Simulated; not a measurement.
# Calculated records

**Work function of Na(110): what the settings cost and change**

The cell holds 7 atoms: 7 Na. Its edges and angles: a = 3.663 Å, b = 3.663 Å, c = 35.946 Å, α = 90.0°, β = 90.0°, γ = 70.5°. Vacuum lies along c.

* method: plane-wave DFT, PBE, built-in PAW
* program: unnamed code
* settings of one run: metal Na, face 110, setting cutoff 200 eV
* cost: 13 runs, 8.2 min in all on 2 threads of Intel Xeon 6975P-C (Granite Rapids), shared host (the runs of this entry)
* notes: The program’s warnings: cutoff below recommended, vacuum density over bound and xc potential rough in thin density. Against the finest mesh, 18 points along a, the coarser ones are off by +0.17 (2), +0.02 (4) and -0.00 (8) eV. The ladder’s slabs use the tabulated experimental lattice constant (two decimals; a low-temperature value for the alkali metals).
* work function, cutoff 420 eV: 2.836 eV
* work function, cutoff 600 eV: 2.836 eV
* work function, mesh 2x2: 2.998 eV
* work function, cold smearing 0.1 eV: 2.803 eV

The run at the highest cutoff gives 2.84 eV, and the settings tried spread the value from 2.80 to 3.00 eV. Against 600 eV, a cutoff of 200 eV is off by +0.098 eV.

### Work function of Ta(100): what the settings cost and change

The cell holds 7 atoms: 7 Ta. Cell: a = 3.310 Å, b = 3.310 Å, c = 27.930 Å, α = 90.0°, β = 90.0°, γ = 90.0°. Vacuum lies along c.

```xyz
7
Lattice="3.3100 0.0000 0.0000 0.0000 3.3100 0.0000 0.0000 0.0000 27.9300" Properties=species:S:1:pos:R:3
Ta    0.0000    0.0000    9.0000
Ta    1.6550    1.6550   10.6550
Ta    0.0000    0.0000   12.3100
Ta    1.6550    1.6550   13.9650
Ta    0.0000    0.0000   15.6200
Ta    1.6550    1.6550   17.2750
Ta    0.0000    0.0000   18.9300
```

* method: plane-wave DFT, PBE, built-in PAW
* program: unnamed code
* settings of one run: metal Ta, face 100, setting cutoff 200 eV
* cost: 13 runs, 7 min in all on 2 threads of Intel Xeon 6975P-C (Granite Rapids), shared host (the runs of this entry)
* notes: The program’s warnings: cutoff below recommended, vacuum density over bound and xc potential rough in thin density. Against the finest mesh, 18 points along a, the coarser ones are off by +0.29 (2), +0.01 (4) and +0.00 (8) eV. The ladder’s slabs use the tabulated experimental lattice constant (two decimals; a low-temperature value for the alkali metals). This open face is not relaxed here, and relaxation moves such faces by up to a few tenths of an eV.
* work function, cutoff 420 eV: 3.999 eV
* work function, cutoff 600 eV: 3.999 eV
* work function, mesh 2x2: 4.292 eV
* work function, fermi_dirac smearing 0.3 eV: 3.974 eV

The run at the highest cutoff gives 4.00 eV, and the settings tried spread the value from 3.97 to 4.29 eV. Against 600 eV, a cutoff of 200 eV is off by +0.045 eV.

[Logs are printed without paths, hosts, clocks, repeated set-up lines and the standing remarks that a program may print on its own settings, such as how far it seeks lower states.]

[Hosts, paths, dates, database ids (printed as entryN), source tags and the programs' standing remarks are cut or masked in the printed files.]

[Maps of the electrostatic potential energy from the program leave out the sawtooth potential of an applied field or a dipole correction, so their vacuum need not be flat; planar profiles and work functions include it.]
